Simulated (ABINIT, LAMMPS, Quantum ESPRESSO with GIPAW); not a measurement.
# What 29Si and 17O NMR sees in a model amorphous boron-doped silica

The model is an amorphous boron-doped silica of 44 atoms, Si13B2O29, relaxed by DFT.

```
Si B O
1.0
     9.18678    0.43408   -0.03862
     0.43893    8.19110   -0.23837
    -0.03041   -0.23103    8.37867
Si B O
13 2 29
Direct
  0.66803 0.53163 0.51245
  0.58053 0.26555 0.24969
  0.29416 0.08954 0.32342
  0.06205 0.50145 0.00196
  0.41728 0.74838 0.36759
  0.83873 0.32721 0.78101
  0.10108 0.30527 0.56407
  0.75745 0.04900 0.99767
  0.55360 0.77041 0.03498
  0.95631 0.67816 0.52553
  0.02353 0.84469 0.85505
  0.29456 0.98004 0.95525
  0.32408 0.30030 0.83632
  0.13810 0.64831 0.29071
  0.52930 0.45815 0.97453
  0.45364 0.42201 0.83772
  0.50980 0.64757 0.50702
  0.96719 0.23494 0.66084
  0.91424 0.43070 0.92844
  0.72566 0.45076 0.67980
  0.06086 0.54409 0.19401
  0.33616 0.92758 0.42920
  0.65157 0.90318 0.96632
  0.91992 0.95043 0.98938
  0.25605 0.29724 0.65875
  0.04667 0.49914 0.55111
  0.05708 0.75713 0.39639
  0.53485 0.78221 0.22949
  0.71284 0.13627 0.17302
  0.39281 0.80448 0.95409
  0.65667 0.37571 0.38612
  0.24794 0.03334 0.14063
  0.14846 0.20121 0.39691
  0.79231 0.64917 0.46241
  0.44359 0.18337 0.32331
  0.38810 0.11672 0.88202
  0.74890 0.18916 0.86262
  0.94246 0.80244 0.68583
  0.19757 0.36359 0.96527
  0.09001 0.67144 0.92250
  0.61700 0.58481 0.97930
  0.51033 0.37323 0.10684
  0.15740 0.95741 0.83465
  0.28890 0.63967 0.28889
```

Atoms are numbered through the whole cell, in this order.

| atom | surroundings | further | mean bond (Å) | bridge angle (°) |
| --- | --- | --- | --- | --- |
| Si1 | Q4 | next 4 Si | 1.642 | 144 |
| Si2 | Q4 | next 1 B, 3 Si | 1.627 | 150 |
| Si3 | Q4 | next 4 Si | 1.645 | 143 |
| Si4 | Q4 | next 1 B, 3 Si | 1.625 | 143 |
| Si5 | Q4 | next 1 B, 3 Si | 1.649 | 135 |
| Si6 | Q4 | next 4 Si | 1.649 | 144 |
| Si7 | Q4 | next 4 Si | 1.635 | 145 |
| Si8 | Q4 | next 4 Si | 1.635 | 142 |
| Si9 | Q4 | next 1 B, 3 Si | 1.625 | 134 |
| Si10 | Q4 | next 1 B, 3 Si | 1.635 | 140 |
| Si11 | Q4 | next 4 Si | 1.629 | 139 |
| Si12 | Q4 | next 4 Si | 1.630 | 132 |
| Si13 | Q4 | next 1 B, 3 Si | 1.622 | 133 |
| O16 | bridging B-O-Si | - | 1.500 | 122 |
| O17 | bridging Si-O-Si | - | 1.654 | 135 |
| O18 | bridging Si-O-Si | - | 1.652 | 132 |
| O19 | bridging Si-O-Si | - | 1.640 | 147 |
| O20 | bridging Si-O-Si | - | 1.644 | 152 |
| O21 | bridging B-O-Si | - | 1.508 | 132 |
| O22 | bridging Si-O-Si | - | 1.645 | 128 |
| O23 | bridging Si-O-Si | - | 1.620 | 150 |
| O24 | bridging Si-O-Si | - | 1.630 | 137 |
| O25 | bridging Si-O-Si | - | 1.616 | 142 |
| O26 | bridging Si-O-Si | - | 1.633 | 167 |
| O27 | bridging B-O-Si | - | 1.511 | 117 |
| O28 | bridging Si-O-Si | - | 1.641 | 140 |
| O29 | bridging Si-O-Si | - | 1.639 | 137 |
| O30 | bridging Si-O-Si | - | 1.624 | 126 |
| O31 | bridging Si-O-Si | - | 1.620 | 156 |
| O32 | bridging Si-O-Si | - | 1.639 | 150 |
| O33 | bridging Si-O-Si | - | 1.643 | 137 |
| O34 | bridging Si-O-Si | - | 1.635 | 135 |
| O35 | bridging Si-O-Si | - | 1.635 | 158 |
| O36 | bridging Si-O-Si | - | 1.628 | 126 |
| O37 | bridging Si-O-Si | - | 1.652 | 145 |
| O38 | bridging Si-O-Si | - | 1.635 | 142 |
| O39 | bridging Si-O-Si | - | 1.619 | 144 |
| O40 | bridging Si-O-Si | - | 1.622 | 149 |
| O41 | bridging B-O-Si | - | 1.498 | 121 |
| O42 | bridging B-O-Si | - | 1.492 | 149 |
| O43 | bridging Si-O-Si | - | 1.628 | 128 |
| O44 | bridging B-O-Si | - | 1.521 | 137 |

Q: Estimate the NMR parameters of these atoms (PBE; GIPAW shieldings, PAW field gradients).

Reference lines, from the same functional and files: 29Si: δ = (302.9 − σ) / 1.311, zero at TMS, fitted to 7 measured sites in BaSiO3, Li2Si2O5, LiAlSi2O6, SiO2, SrLi2SiO4 and Zn4Si2O7(OH)2·H2O, with a scatter of 0.98 ppm (standard error over the points kept); 17O: δ = (262.7 − σ) / 1.179, zero at liquid water, fitted to 6 measured sites in Al2O3, Li2SO4·H2O, MgO and SiO2, with a scatter of 5.2 ppm (standard error over the points kept). Those crystals were relaxed in atoms and cell by pw.x. The σ that goes into the lines is σ_iso plus the shape term of a spherical sample, 7.0 ppm here. No line is used for 11B: fewer than four measured compounds were at hand. The silicon line rests on four-coordinate oxides alone. Of the shifts, some of 29Si (fitted from -108.5 to -68 ppm) lie beyond the fitted range, where the error can exceed the scatter.

σ_iso holds no macroscopic shape term. C_Q is for 17O.

| atom | σ_iso (ppm) | span (ppm) | δ_iso (ppm) | C_Q (MHz) | η_Q |
| --- | --- | --- | --- | --- | --- |
| Si1 | 434.8 | 13.6 | -105.9 | - | - |
| Si2 | 443.7 | 38.0 | -112.8 | - | - |
| Si3 | 432.9 | 30.5 | -104.5 | - | - |
| Si4 | 434.2 | 29.0 | -105.5 | - | - |
| Si5 | 424.8 | 37.0 | -98.3 | - | - |
| Si6 | 435.0 | 24.7 | -106.1 | - | - |
| Si7 | 432.2 | 29.6 | -104.0 | - | - |
| Si8 | 431.5 | 19.4 | -103.5 | - | - |
| Si9 | 428.5 | 30.0 | -101.1 | - | - |
| Si10 | 429.7 | 50.3 | -102.1 | - | - |
| Si11 | 428.1 | 18.0 | -100.8 | - | - |
| Si12 | 420.5 | 21.1 | -95.1 | - | - |
| Si13 | 419.1 | 36.1 | -93.9 | - | - |
| O16 | 164.7 | - | 77.1 | -4.48 | 0.27 |
| O17 | 208.4 | - | 40.1 | -5.97 | 0.30 |
| O18 | 192.5 | - | 53.6 | -5.44 | 0.22 |
| O19 | 203.8 | - | 43.9 | -5.83 | 0.16 |
| O20 | 200.0 | - | 47.2 | -6.38 | 0.08 |
| O21 | 179.0 | - | 65.0 | -5.65 | 0.62 |
| O22 | 197.9 | - | 49.0 | -5.32 | 0.49 |
| O23 | 205.7 | - | 42.4 | -5.60 | 0.17 |
| O24 | 197.2 | - | 49.6 | -5.20 | 0.48 |
| O25 | 202.7 | - | 44.9 | -4.86 | 0.29 |
| O26 | 191.8 | - | 54.2 | -5.73 | 0.14 |
| O27 | 165.1 | - | 76.8 | -4.97 | 0.84 |
| O28 | 193.7 | - | 52.6 | -5.30 | 0.21 |
| O29 | 205.0 | - | 43.0 | -5.41 | 0.31 |
| O30 | 189.4 | - | 56.2 | -4.24 | 0.65 |
| O31 | 212.3 | - | 36.8 | -5.66 | 0.03 |
| O32 | 199.8 | - | 47.4 | -5.63 | 0.15 |
| O33 | 213.2 | - | 36.0 | -5.79 | 0.07 |
| O34 | 201.3 | - | 46.1 | -5.25 | 0.27 |
| O35 | 211.4 | - | 37.5 | -6.02 | 0.14 |
| O36 | 199.7 | - | 47.5 | -4.50 | 0.55 |
| O37 | 202.6 | - | 45.0 | -5.90 | 0.12 |
| O38 | 215.6 | - | 34.0 | -5.52 | 0.20 |
| O39 | 199.0 | - | 48.0 | -4.92 | 0.25 |
| O40 | 198.6 | - | 48.4 | -5.18 | 0.23 |
| O41 | 174.2 | - | 69.1 | 5.38 | 0.90 |
| O42 | 165.5 | - | 76.5 | -5.56 | 0.54 |
| O43 | 202.0 | - | 45.5 | -4.66 | 0.58 |
| O44 | 163.1 | - | 78.5 | -5.59 | 0.35 |

Over the 13 sites of class Q4, δ_iso falls with the mean bridging angle, by 0.89 ppm for each degree (correlation -0.95). The shares of structural units belong to this one small cell, cooled at 20 K/ps, and are not those of a real glass. In tests on quartz and corundum these datasets gave field gradients at O and Al 7 to 9 % below those of a second PAW code. The response used a single k-point, (¼, ¼, ¼). In tests on three oxide cells of about 25 atoms that left errors of 1 to 3.5 ppm on Si and Al, under 1 ppm on B, Li and H and 5 to 12 ppm on O (r.m.s., against a shifted 2×2×2 mesh); other nuclei were not tested. Spans missed by up to 10 ppm on Si and Al and by tens of ppm on O, so none are given for anions. gipaw.x counted a few levels as not converged, no more than the empty bands of the run.

Simulated data, not a measurement (program: ABINIT and Quantum ESPRESSO with GIPAW).

Measured cost of this study's runs, whether or not they are used above (PBE, Si13B2O29, 44 atoms), on shared hosts:

| program | run | k-mesh | cutoff | hardware | wall time |
| --- | --- | --- | --- | --- | --- |
| Quantum ESPRESSO's pw.x | SCF | 1×1×1 | 50 Ry | 8 MPI ranks of Arm Neoverse N1 | 3.4 min |
| Quantum ESPRESSO's gipaw.x | NMR shieldings | 1×1×1 | 50 Ry | 8 MPI ranks of Arm Neoverse N1 | 25 min |

Each time is that of one step. Some steps read the files of earlier runs, which need not all be listed here.

[Logs are printed without paths, hosts, clocks, repeated set-up lines and the standing remarks that a program may print on its own settings, such as how far it seeks lower states.]

[Hosts, paths, dates, database ids (printed as entryN), source tags and the programs' standing remarks are cut or masked in the printed files.]

[Where a shifted k mesh is named, it is that of the shielding runs; field gradients and relaxations by the unnamed code can have run on the unshifted mesh.]

[This study's Quantum ESPRESSO runs used a patched development version (8.0dev).]
